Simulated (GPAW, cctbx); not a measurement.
# Reading charge transfer from structure factors

Ca6HfTi, Amm2 (no. 38), a = 5.4163 Å, b = 7.2814 Å, c = 13.9193 Å, α = 90.00°, β = 90.00°, γ = 90.00°.

```
atom  mult.    x       y       z
 Hf1      2  1/2     1/2  0.2054
 Ti1      2    0     1/2  0.2920
 Ca1      2  1/2       0  0.1750
 Ca2      4  1/2  0.7317  0.4160
 Ca3      2    0       0  0.3246
 Ca4      4    0  0.2694  0.0878
```

The start was made by putting kin elements into a known structure type; the compound need not exist, or be stable, in this form.

Absolute values of the static structure factors of the conventional cell from DFT (PBE, GPAW) against free spherical atoms, in electrons:

```csv
hkl,d (Å),free atoms,crystal
002,6.960,138.72,139.38
011,6.452,119.48,119.89
100,5.416,97.10,96.97
102,4.274,81.39,81.01
111,4.148,91.15,90.91
013,3.913,113.73,113.67
020,3.641,105.54,105.45
004,3.480,90.40,90.20
022,3.226,237.59,237.39
113,3.172,84.16,83.56
```

**Question.** Which way does charge move, and which reflections show it best?

Project each element's phase sum on the total phase. |F| rises if density moves to atoms that scatter in phase and falls if it moves to atoms that scatter against it; the rule is for low angles, since changes of shape take over beyond. Where all elements are in phase the terms compete, and the compactness of the donor's and the acceptor's density matters too.

| hkl | Hf in phase | Ti in phase | Ca in phase | change (e) | (%) |
| --- | --- | --- | --- | --- | --- |
| 002 | +2.0 | +1.2 | -1.3 | +0.65 | +0.5 |
| 011 | +2.0 | +1.8 | -3.0 | +0.40 | +0.3 |
| 100 | +2.0 | -2.0 | 0.0 | -0.14 | -0.1 |
| 102 | +1.9 | -1.3 | -1.4 | -0.39 | -0.5 |
| 111 | +1.9 | -1.9 | -0.1 | -0.24 | -0.3 |
| 013 | +2.0 | +0.2 | -1.2 | -0.06 | -0.1 |
| 020 | +2.0 | +2.0 | -3.8 | -0.09 | -0.1 |
| 004 | +1.6 | -1.9 | +1.3 | -0.20 | -0.2 |

Low-angle reflections that set elements apart and change by more than 0.05 e: 002, 011, 100, 102, 111, 013, 020 and 004. The signs fit a gain of density on Ti and a loss on Hf, apart from 020. The best witness is 102, -0.5 %, where Ti enters with -1.3. The real-space density agrees: Voronoi charges Hf +0.05, Ti -0.15, Ca +0.02 e. The shortest bond, Hf–Ti, has Δρ = +0.02 e/Å³ at its midpoint.

Measured cost of the runs behind these results (Ca6HfTi), on shared hosts:

| program | run | level | atoms | k-mesh | cutoff | hardware | wall time |
| --- | --- | --- | --- | --- | --- | --- | --- |
| GPAW | relaxation | PBE | 8 | 4×3×3 | 570 eV | 4 MPI ranks of Arm Neoverse V2 | 19 min |
| GPAW | SCF and density | PBE | 8 | 5×4×4 | 450 eV | 4 MPI ranks of Arm Neoverse V2 | 63 s |
| cctbx | structure factors | – | – | – | – | 1 thread of Arm Neoverse V2 | 0.23 s |

Each time is that of one step. Some steps read the files of earlier runs, which need not all be listed here.

[Outputs are excerpts: Python notices, other lines and further rows are left out; steps that failed or that the build refused (PBEsol, TPSS) are not shown.]

[Logs are printed without paths, hosts, clocks, repeated set-up lines and the standing remarks that a program may print on its own settings, such as how far it seeks lower states.]
